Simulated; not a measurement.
# CO on Sr(100): change of the work function, part 2 of 5

How does CO on the top site change the work function of Sr(100) as the layer fills?

Plane-wave DFT, PBE, built-in PAW (the session's first sound run).

So far, work function, upper face (eV): step 2 (the clean slab) 2.55.

## 3. Adsorbate added, k-mesh 3×3×1, coverage 0.111 ML

System of this step: CO/Sr(100). The cell holds 38 atoms: 36 Sr, 1 C and 1 O. Cell: a = 12.898 Å, b = 12.898 Å, c = 30.856 Å, α = 90.0°, β = 90.0°, γ = 90.0°. Vacuum lies along c.

The clean slab as it ended is repeated in the plane and the adsorbate is set on one face; the cell's size fixes the coverage, and the k-mesh shrinks with it to keep the sampling density about even. Adsorbate and upper layers relax, since the dipole depends on the height.

File input.yaml:

```yaml
crystal:
  lattice:
    - [12.8976276888, 0.0, 0.0]
    - [0.0, 12.8976276888, 0.0]
    - [0.0, 0.0, 30.8557586455]
  atoms:
    - { symbol: Sr, position: [0.1666666667, 0.1666666667, 0.291679751] }
    - { symbol: Sr, position: [0.0, 0.0, 0.3902026892] }
    - { symbol: Sr, position: [0.1666666667, 0.1666666667, 0.4875566189] }
    - { symbol: Sr, position: [0.0, 0.0, 0.582897956] }
    - { symbol: Sr, position: [0.1666666667, 0.5, 0.291679751] }
    - { symbol: Sr, position: [0.0, 0.3333333333, 0.3902026892] }
    - { symbol: Sr, position: [0.1666666667, 0.5, 0.4875566189] }
    - { symbol: Sr, position: [0.0, 0.3333333333, 0.582897956] }
    - { symbol: Sr, position: [0.1666666667, 0.8333333333, 0.291679751] }
    - { symbol: Sr, position: [0.0, 0.6666666667, 0.3902026892] }
    - { symbol: Sr, position: [0.1666666667, 0.8333333333, 0.4875566189] }
    - { symbol: Sr, position: [0.0, 0.6666666667, 0.582897956] }
    - { symbol: Sr, position: [0.5, 0.1666666667, 0.291679751] }
    - { symbol: Sr, position: [0.3333333333, 0.0, 0.3902026892] }
    - { symbol: Sr, position: [0.5, 0.1666666667, 0.4875566189] }
    - { symbol: Sr, position: [0.3333333333, 0.0, 0.582897956] }
    - { symbol: Sr, position: [0.5, 0.5, 0.291679751] }
    - { symbol: Sr, position: [0.3333333333, 0.3333333333, 0.3902026892] }
    - { symbol: Sr, position: [0.5, 0.5, 0.4875566189] }
    - { symbol: Sr, position: [0.3333333333, 0.3333333333, 0.582897956] }
    - { symbol: Sr, position: [0.5, 0.8333333333, 0.291679751] }
    - { symbol: Sr, position: [0.3333333333, 0.6666666667, 0.3902026892] }
    - { symbol: Sr, position: [0.5, 0.8333333333, 0.4875566189] }
    - { symbol: Sr, position: [0.3333333333, 0.6666666667, 0.582897956] }
    - { symbol: Sr, position: [0.8333333333, 0.1666666667, 0.291679751] }
    - { symbol: Sr, position: [0.6666666667, 0.0, 0.3902026892] }
    - { symbol: Sr, position: [0.8333333333, 0.1666666667, 0.4875566189] }
    - { symbol: Sr, position: [0.6666666667, 0.0, 0.582897956] }
    - { symbol: Sr, position: [0.8333333333, 0.5, 0.291679751] }
    - { symbol: Sr, position: [0.6666666667, 0.3333333333, 0.3902026892] }
    - { symbol: Sr, position: [0.8333333333, 0.5, 0.4875566189] }
    - { symbol: Sr, position: [0.6666666667, 0.3333333333, 0.582897956] }
    - { symbol: Sr, position: [0.8333333333, 0.8333333333, 0.291679751] }
    - { symbol: Sr, position: [0.6666666667, 0.6666666667, 0.3902026892] }
    - { symbol: Sr, position: [0.8333333333, 0.8333333333, 0.4875566189] }
    - { symbol: Sr, position: [0.6666666667, 0.6666666667, 0.582897956] }
    - { symbol: C, position: [0.0, 0.0, 0.6707259699] }
    - { symbol: O, position: [0.0, 0.0, 0.708320249] }
kpoints:
  mp_grid: { grid: [3, 3, 1] }
hamiltonian:
  xc: pbe
scf:
  occupations: { method: fermi_dirac, width: 0.1 }
  convergence: { dr2_threshold: 1.0e-08 }
efield:
  axis: 3
  dipole_correction: true
  ramp_position: 0.97
  ramp_width: 0.06
relax:
  f_tol: 0.02
  max_steps: 60
  constraints:
    - { sites: [0, 1, 4, 5, 8, 9, 12, 13, 16, 17, 20, 21, 24, 25, 28, 29, 32, 33] }
output:
  bader: true
  write_potential: true
  write_density: true
  volumetric_format: npy
```

Command:

```bash
$ dft run input.yaml --threads 4 --pin off --max-ram 12288MiB --backend cpu --events-out ev --progress --plain --runs-dir out
```

Numbers of over 12 decimals in the logs are rounded to 6 here.

Output:

```text
[...]
Crystal: 38 atoms, lattice volume = 5132.818 Å³
Basis set: ecut = 420 eV, 100463 PW (Γ), exchange–correlation on 180×180×432 points (8 copies of the dense FFT grid, shifted against one another)
Bands: 223, of which v1, the nominal top of the filled ones, is band 185 counted from 1 (184 counted from 0)
Symmetry: 8 space group operations
[...]
k-points: 3 of 9
[...]
SCF iter   1: F=—  HF=-128403.064855 eV  |F-HF|=—  |Δ(HF+E_count)|=         —  Δρ=2.41e-3  dr2=9.33e0  ethr=1.77e-3  p=-0.528 e·Å  D=-1.86e-2 V/Å  ΔV_dip=0.57 eV  dr2_dipole=5.19e-1  V_vac-E_F(+/−)=2.89/2.32 eV  ⟨swp⟩=22.0  Hψ=5270  notcnv=0
[...]
SCF iter  11: F=-128402.599976 eV  HF=-128402.599976 eV  |F-HF|=2.31e-8  |Δ(HF+E_count)|=   1.77e-7  Δρ=3.00e-7  dr2=8.52e-9  ethr=2.70e-12  p=-0.223 e·Å  D=-7.86e-3 V/Å  ΔV_dip=0.24 eV  dr2_dipole=1.68e-11  V_vac-E_F(+/−)=2.80/2.56 eV  ⟨swp⟩=15.3  Hψ=7812  notcnv=0
SCF 1 converged in 11 iterations: F = -128402.599976 eV  dr2 = 8.52e-9
[...]
relax step   1: F+E_penalty+E_count = -128402.59997613 eV  Δ(F+E_penalty+E_count) = +0.000e0 eV  max|allowed force component| = 5.541e-1 eV/Å  Δτ_max = 0.0000 Å  (11 SCF iters, accepted)
[...]
SCF iter   8: F=-128402.604368 eV  HF=-128402.604368 eV  |F-HF|=2.77e-8  |Δ(HF+E_count)|=   1.07e-7  Δρ=2.33e-7  dr2=4.21e-9  ethr=2.70e-12  p=-0.214 e·Å  D=-7.53e-3 V/Å  ΔV_dip=0.23 eV  dr2_dipole=1.71e-11  V_vac-E_F(+/−)=2.79/2.56 eV  ⟨swp⟩=19.3  Hψ=7404  notcnv=0
SCF 2 converged in 8 iterations: F = -128402.604368 eV  dr2 = 4.21e-9
[...]
relax step   2: F+E_penalty+E_count = -128402.60436755 eV  Δ(F+E_penalty+E_count) = -4.391e-3 eV  max|allowed force component| = 1.323e-1 eV/Å  Δτ_max = 0.0151 Å  (8 SCF iters, accepted)
SCF iter   1: F=—  HF=-128402.605572 eV  |F-HF|=—  |Δ(HF+E_count)|=         —  Δρ=4.07e-4  dr2=7.88e-3  ethr=1.34e-4  p=-0.214 e·Å  D=-7.53e-3 V/Å  ΔV_dip=0.23 eV  dr2_dipole=2.00e-3  V_vac-E_F(+/−)=2.79/2.56 eV  ⟨swp⟩=11.3  Hψ=2280  notcnv=0
[...]
SCF iter   9: F=-128402.606319 eV  HF=-128402.606319 eV  |F-HF|=1.68e-8  |Δ(HF+E_count)|=   1.98e-8  Δρ=1.43e-7  dr2=1.93e-9  ethr=2.70e-12  p=-0.209 e·Å  D=-7.37e-3 V/Å  ΔV_dip=0.23 eV  dr2_dipole=2.68e-11  V_vac-E_F(+/−)=2.79/2.56 eV  ⟨swp⟩=24.0  Hψ=8551  notcnv=0
SCF 3 converged in 9 iterations: F = -128402.606319 eV  dr2 = 1.93e-9
relax step   3: F+E_penalty+E_count = -128402.60631884 eV  Δ(F+E_penalty+E_count) = -1.951e-3 eV  max|allowed force component| = 5.500e-2 eV/Å  Δτ_max = 0.0213 Å  (9 SCF iters, accepted)
SCF iter   1: F=—  HF=-128402.607031 eV  |F-HF|=—  |Δ(HF+E_count)|=         —  Δρ=6.25e-4  dr2=5.79e-3  ethr=1.30e-5  p=-0.209 e·Å  D=-7.37e-3 V/Å  ΔV_dip=0.23 eV  dr2_dipole=2.21e-5  V_vac-E_F(+/−)=2.79/2.56 eV  ⟨swp⟩=13.0  Hψ=2874  notcnv=0
[...]
SCF iter   8: F=-128402.606526 eV  HF=-128402.606526 eV  |F-HF|=3.62e-8  |Δ(HF+E_count)|=   3.20e-8  Δρ=2.71e-7  dr2=6.44e-9  ethr=2.70e-12  p=-0.208 e·Å  D=-7.32e-3 V/Å  ΔV_dip=0.23 eV  dr2_dipole=6.12e-11  V_vac-E_F(+/−)=2.79/2.56 eV  ⟨swp⟩=18.3  Hψ=8571  notcnv=0
SCF 4 converged in 8 iterations: F = -128402.606526 eV  dr2 = 6.44e-9
relax step   4: F+E_penalty+E_count = -128402.60652579 eV  Δ(F+E_penalty+E_count) = -2.070e-4 eV  max|allowed force component| = 1.799e-2 eV/Å  Δτ_max = 0.0251 Å  (8 SCF iters, accepted)
NSCF: frozen V_eff on 3 k-points
the search or the solves at the SCF's close seem to have found levels that the self-consistency loop had missed (the run counts 1). By its estimate they hold 8.78e-5 electrons. The energies and the density leave them out; if the run goes on with those levels, later outputs use occupations computed again with them
[...]
SCF converged after 8 iterations
Free energy (F): -128402.606526 eV
[...]
Internal energy: -128400.975208 eV  (E = F + TS)
E sigma→0 (E₀):  -128401.790867 eV
Entropy (-TS):   -1.631318 eV (-42.929 meV/atom)
Fermi energy:    0.422709 eV
Dipole field:    D = -0.007323 V/Å  (p = -0.207712 e·Å, saw-weighted, corrected)
Work function:   Φ+ = 2.7870 eV   Φ− = 2.5611 eV
[...]
--- Forces (eV/Å), atoms counted from 1 ---
  atom   1  Sr     0.00112346     0.00112346     0.07956112
  atom   2  Sr     0.00000000     0.00000000    -0.07418223
  atom   3  Sr     0.00287607     0.00287607    -0.00466173
  atom   4  Sr     0.00000000     0.00000000     0.01557368
  atom   5  Sr    -0.00065143     0.00000000     0.08041965
  atom   6  Sr     0.00000000     0.00401848    -0.08328568
  atom   7  Sr    -0.00032443     0.00000000     0.00048969
  atom   8  Sr     0.00000000    -0.00245377     0.00144616
  atom   9  Sr     0.00112346    -0.00112346     0.07956112
  atom  10  Sr     0.00000000    -0.00401848    -0.08328568
  atom  11  Sr     0.00287607    -0.00287607    -0.00466173
  atom  12  Sr     0.00000000     0.00245377     0.00144616
  atom  13  Sr     0.00000000    -0.00065143     0.08041965
  atom  14  Sr     0.00401848     0.00000000    -0.08328568
  atom  15  Sr     0.00000000    -0.00032443     0.00048969
  atom  16  Sr    -0.00245377     0.00000000     0.00144616
  atom  17  Sr    -0.00000000     0.00000000     0.07891891
  atom  18  Sr     0.00318992     0.00318992    -0.07646642
  atom  19  Sr     0.00000000     0.00000000    -0.00009922
  atom  20  Sr     0.00040993     0.00040993    -0.00034928
  atom  21  Sr     0.00000000     0.00065143     0.08041965
  atom  22  Sr     0.00318992    -0.00318992    -0.07646642
  atom  23  Sr     0.00000000     0.00032443     0.00048969
  atom  24  Sr     0.00040993    -0.00040993    -0.00034928
  atom  25  Sr    -0.00112346     0.00112346     0.07956112
  atom  26  Sr    -0.00401848     0.00000000    -0.08328568
  atom  27  Sr    -0.00287607     0.00287607    -0.00466173
  atom  28  Sr     0.00245377     0.00000000     0.00144616
  atom  29  Sr     0.00065143     0.00000000     0.08041965
  atom  30  Sr    -0.00318992     0.00318992    -0.07646642
  atom  31  Sr     0.00032443     0.00000000     0.00048969
  atom  32  Sr    -0.00040993     0.00040993    -0.00034928
  atom  33  Sr    -0.00112346    -0.00112346     0.07956112
  atom  34  Sr    -0.00318992    -0.00318992    -0.07646642
  atom  35  Sr    -0.00287607    -0.00287607    -0.00466173
  atom  36  Sr    -0.00040993    -0.00040993    -0.00034928
  atom  37  C     -0.00000000     0.00000000    -0.01798661
  atom  38  O      0.00000000     0.00000000     0.00915459
  max |Σ_I F_I| component: 6.84e-6 eV/Å
--- Band table (eV) ---
  k-point 0: bands = [... 181 lower, 0.4239, 0.4239, 0.4308, 0.4324, 0.4367, 0.4367, 0.4506, 0.4582, ... 34 higher]
  k-point 1: bands = [... 181 lower, 0.4497, 0.4509, 0.4640, 0.4651, 0.4738, 0.4871, 0.4977, 0.5719, ... 34 higher]
  k-point 2: bands = [... 181 lower, 0.1076, 0.2174, 0.2924, 0.4435, 0.4561, 0.4653, 0.4811, 0.4848, ... 34 higher]
--- Relaxed structure (4 steps of the walk, 4 accepted, 0 SCFs on fresh bases) ---
  F+E_penalty+E_count = -128402.60652579 eV   max|allowed force component| = 1.799e-2 eV/Å
  atoms:
    - { symbol: Sr, position: [0.166667, 0.166667, 0.291680] }
    - { symbol: Sr, position: [0.0, 0.0, 0.3902026892] }
    - { symbol: Sr, position: [0.167406, 0.167406, 0.487045] }
    - { symbol: Sr, position: [0, 0.0, 0.580961] }
    - { symbol: Sr, position: [0.166667, 0.500000, 0.291680] }
    - { symbol: Sr, position: [0.0, 0.333333, 0.3902026892] }
    - { symbol: Sr, position: [0.166211, 0.500000, 0.487677] }
    - { symbol: Sr, position: [0, 0.330977, 0.583496] }
    - { symbol: Sr, position: [0.166667, 0.833333, 0.291680] }
    - { symbol: Sr, position: [0.0, 0.666667, 0.3902026892] }
    - { symbol: Sr, position: [0.167406, 0.832594, 0.487045] }
    - { symbol: Sr, position: [0, 0.669023, 0.583496] }
    - { symbol: Sr, position: [0.500000, 0.166667, 0.291680] }
    - { symbol: Sr, position: [0.333333, 0.0, 0.3902026892] }
    - { symbol: Sr, position: [0.500000, 0.166211, 0.487677] }
    - { symbol: Sr, position: [0.330977, 0.0, 0.583496] }
    - { symbol: Sr, position: [0.500000, 0.500000, 0.291680] }
    - { symbol: Sr, position: [0.333333, 0.333333, 0.3902026892] }
    - { symbol: Sr, position: [0.500000, 0.500000, 0.487451] }
    - { symbol: Sr, position: [0.333440, 0.333440, 0.582692] }
    - { symbol: Sr, position: [0.500000, 0.833333, 0.291680] }
    - { symbol: Sr, position: [0.333333, 0.666667, 0.3902026892] }
    - { symbol: Sr, position: [0.500000, 0.833789, 0.487677] }
    - { symbol: Sr, position: [0.333440, 0.666560, 0.582692] }
    - { symbol: Sr, position: [0.833333, 0.166667, 0.291680] }
    - { symbol: Sr, position: [0.666667, 0.0, 0.3902026892] }
    - { symbol: Sr, position: [0.832594, 0.167406, 0.487045] }
    - { symbol: Sr, position: [0.669023, 0.0, 0.583496] }
    - { symbol: Sr, position: [0.833333, 0.500000, 0.291680] }
    - { symbol: Sr, position: [0.666667, 0.333333, 0.3902026892] }
    - { symbol: Sr, position: [0.833789, 0.500000, 0.487677] }
    - { symbol: Sr, position: [0.666560, 0.333440, 0.582692] }
    - { symbol: Sr, position: [0.833333, 0.833333, 0.291680] }
    - { symbol: Sr, position: [0.666667, 0.666667, 0.3902026892] }
    - { symbol: Sr, position: [0.832594, 0.832594, 0.487045] }
    - { symbol: Sr, position: [0.666560, 0.666560, 0.582692] }
    - { symbol: C, position: [0, 0.0, 0.669561] }
    - { symbol: O, position: [0, 0.0, 0.706968] }
--- Bader charges: 38 sites ---
  site symbol  charge [e]  shift [e]
     0     Sr     -0.1439     0.0000
     1     Sr      0.1582     0.0000
     2     Sr      0.1299     0.0000
     3     Sr      0.2840     0.0000
     4     Sr     -0.1453     0.0000
     5     Sr      0.1423     0.0000
     6     Sr      0.1547     0.0000
     7     Sr     -0.1424     0.0000
     8     Sr     -0.1439     0.0000
     9     Sr      0.1423     0.0000
    10     Sr      0.1300     0.0000
    11     Sr     -0.1424     0.0000
    12     Sr     -0.1453     0.0000
    13     Sr      0.1423     0.0000
    14     Sr      0.1547     0.0000
    15     Sr     -0.1424     0.0000
    16     Sr     -0.1428     0.0000
    17     Sr      0.1490     0.0000
    18     Sr      0.1490     0.0000
    19     Sr     -0.1598     0.0000
    20     Sr     -0.1453     0.0000
    21     Sr      0.1490     0.0000
    22     Sr      0.1547     0.0000
    23     Sr     -0.1598     0.0000
    24     Sr     -0.1439     0.0000
    25     Sr      0.1423     0.0000
    26     Sr      0.1299     0.0000
    27     Sr     -0.1424     0.0000
    28     Sr     -0.1453     0.0000
    29     Sr      0.1490     0.0000
    30     Sr      0.1547     0.0000
    31     Sr     -0.1598     0.0000
    32     Sr     -0.1439     0.0000
    33     Sr      0.1490     0.0000
    34     Sr      0.1300     0.0000
    35     Sr     -0.1598     0.0000
    36      C      0.7465     0.0045
    37      O     -1.1330     0.0045
  estimated error of the sums over rays = 7.9e-4 e
```

Run time: 15 min. Hardware: 4 threads of Arm Neoverse V1, shared host; peak memory 10 GiB; 60 min of CPU time.

Relaxation path:

| step | energy less that of the first step (eV) | largest force component (eV/Å) |
| --- | --- | --- |
| 1 | 0.0000 | 0.5541 |
| 2 | -0.0044 | 0.1323 |
| 3 | -0.0063 | 0.0550 |
| 4 | -0.0066 | 0.0180 |

The run keeps the 8 symmetry operations that it works with, so distortions that break them were not tested.

The atoms that moved most (Å):

| atom | dx | dy | dz | length |
| --- | --- | --- | --- | --- |
| Sr4 | 0.000 | 0.000 | -0.060 | 0.060 |
| O38 | 0.000 | 0.000 | -0.042 | 0.042 |
| C37 | 0.000 | 0.000 | -0.036 | 0.036 |
| Sr8 | 0.000 | -0.030 | 0.018 | 0.036 |
| Sr28 | 0.030 | 0.000 | 0.018 | 0.036 |
| Sr12 | 0.000 | 0.030 | 0.018 | 0.036 |
| Sr16 | -0.030 | 0.000 | 0.018 | 0.036 |
| Sr3 | 0.010 | 0.010 | -0.016 | 0.021 |

Final coordinates:

```
Sr C O
1.0
    12.89763    0.00000    0.00000
     0.00000   12.89763    0.00000
     0.00000    0.00000   30.85576
Sr C O
36 1 1
Cartesian
  2.1496 2.1496 9.0000
  0.0000 0.0000 12.0400
  2.1591 2.1591 15.0282
  0.0000 0.0000 17.9260
  2.1496 6.4488 9.0000
  0.0000 4.2992 12.0400
  2.1437 6.4488 15.0476
  0.0000 4.2688 18.0042
  2.1496 10.7480 9.0000
  0.0000 8.5984 12.0400
  2.1591 10.7385 15.0282
  0.0000 8.6288 18.0042
  6.4488 2.1496 9.0000
  4.2992 0.0000 12.0400
  6.4488 2.1437 15.0476
  4.2688 0.0000 18.0042
  6.4488 6.4488 9.0000
  4.2992 4.2992 12.0400
  6.4488 6.4488 15.0407
  4.3006 4.3006 17.9794
  6.4488 10.7480 9.0000
  4.2992 8.5984 12.0400
  6.4488 10.7539 15.0476
  4.3006 8.5970 17.9794
  10.7480 2.1496 9.0000
  8.5984 0.0000 12.0400
  10.7385 2.1591 15.0282
  8.6288 0.0000 18.0042
  10.7480 6.4488 9.0000
  8.5984 4.2992 12.0400
  10.7539 6.4488 15.0476
  8.5970 4.3006 17.9794
  10.7480 10.7480 9.0000
  8.5984 8.5984 12.0400
  10.7385 10.7385 15.0282
  8.5970 8.5970 17.9794
  0.0000 0.0000 20.6598
  0.0000 0.0000 21.8140
```

This step gave:

```yaml
energy_at_zero_smearing: -128401.7909 eV
work_function_upper_face: 2.787 eV
work_function_lower_face: 2.561 eV
dipole_along_the_normal: -0.2077 e·Å
step_between_the_vacuum_levels: 0.2260 eV
```

Running mean over 3.04 Å of the planar mean; the ramp of the sawtooth is left out. The electron's electrostatic potential energy less the Fermi level by z:

z (Å), electron's electrostatic potential energy less the Fermi level (eV) and a bar from the least value:
```
      3.5       2.56 #############################
      4.0       2.55 #############################
      4.5       2.54 #############################
      5.0       2.51 #############################
      5.5       2.43 ############################
      6.0       2.25 ############################
      6.5       1.86 ##########################
      7.0       0.92 ######################
      7.5      -1.19 #############
      8.0      -3.19 #####
      8.5      -3.94 ##
      9.0      -4.13 #
      9.5      -4.10 #
     10.0      -4.02 #
     10.5      -3.94 ##
     11.0      -3.90 ##
     11.5      -3.88 ##
     12.0      -3.89 ##
     12.5      -3.93 ##
     13.0      -4.01 #
     13.5      -4.10 #
     14.0      -4.02 #
     14.5      -3.92 ##
     15.0      -3.90 ##
     15.5      -3.94 ##
     16.0      -4.13 #
     16.5      -4.36 
     17.0      -4.25 
     17.5      -4.15 #
     18.0      -4.10 #
     18.5      -3.87 ##
     19.0      -3.12 #####
     19.5      -1.18 #############
     20.0       0.85 ######################
     20.5       1.71 #########################
     21.0       2.08 ###########################
     21.5       2.27 ############################
     22.0       2.42 ############################
     22.5       2.56 #############################
     23.0       2.64 #############################
     23.5       2.73 ##############################
     24.0       2.78 ##############################
     24.5       2.79 ##############################
     25.0       2.79 ##############################
     25.5       2.79 ##############################
     26.0       2.79 ##############################
     26.5       2.79 ##############################
     27.0       2.79 ##############################
     27.5       2.79 ##############################
```

The relaxation took 4 steps and lowered the energy by 0.0065 eV; the largest force on the free atoms ends at 0.018 eV/Å.

The covered face has 2.79 eV, +0.23 eV against the clean one; the bare back face has moved by -0.01 eV, a measure of how thin the slab is.

(Part 2 of 5 ends here.)

[Logs are printed without paths, hosts, clocks, repeated set-up lines and the standing remarks that a program may print on its own settings, such as how far it seeks lower states.]

[Hosts, paths, dates, database ids (printed as entryN), source tags and the programs' standing remarks are cut or masked in the printed files.]

[Maps of the electrostatic potential energy from the program leave out the sawtooth potential of an applied field or a dipole correction, so their vacuum need not be flat; planar profiles and work functions include it.]
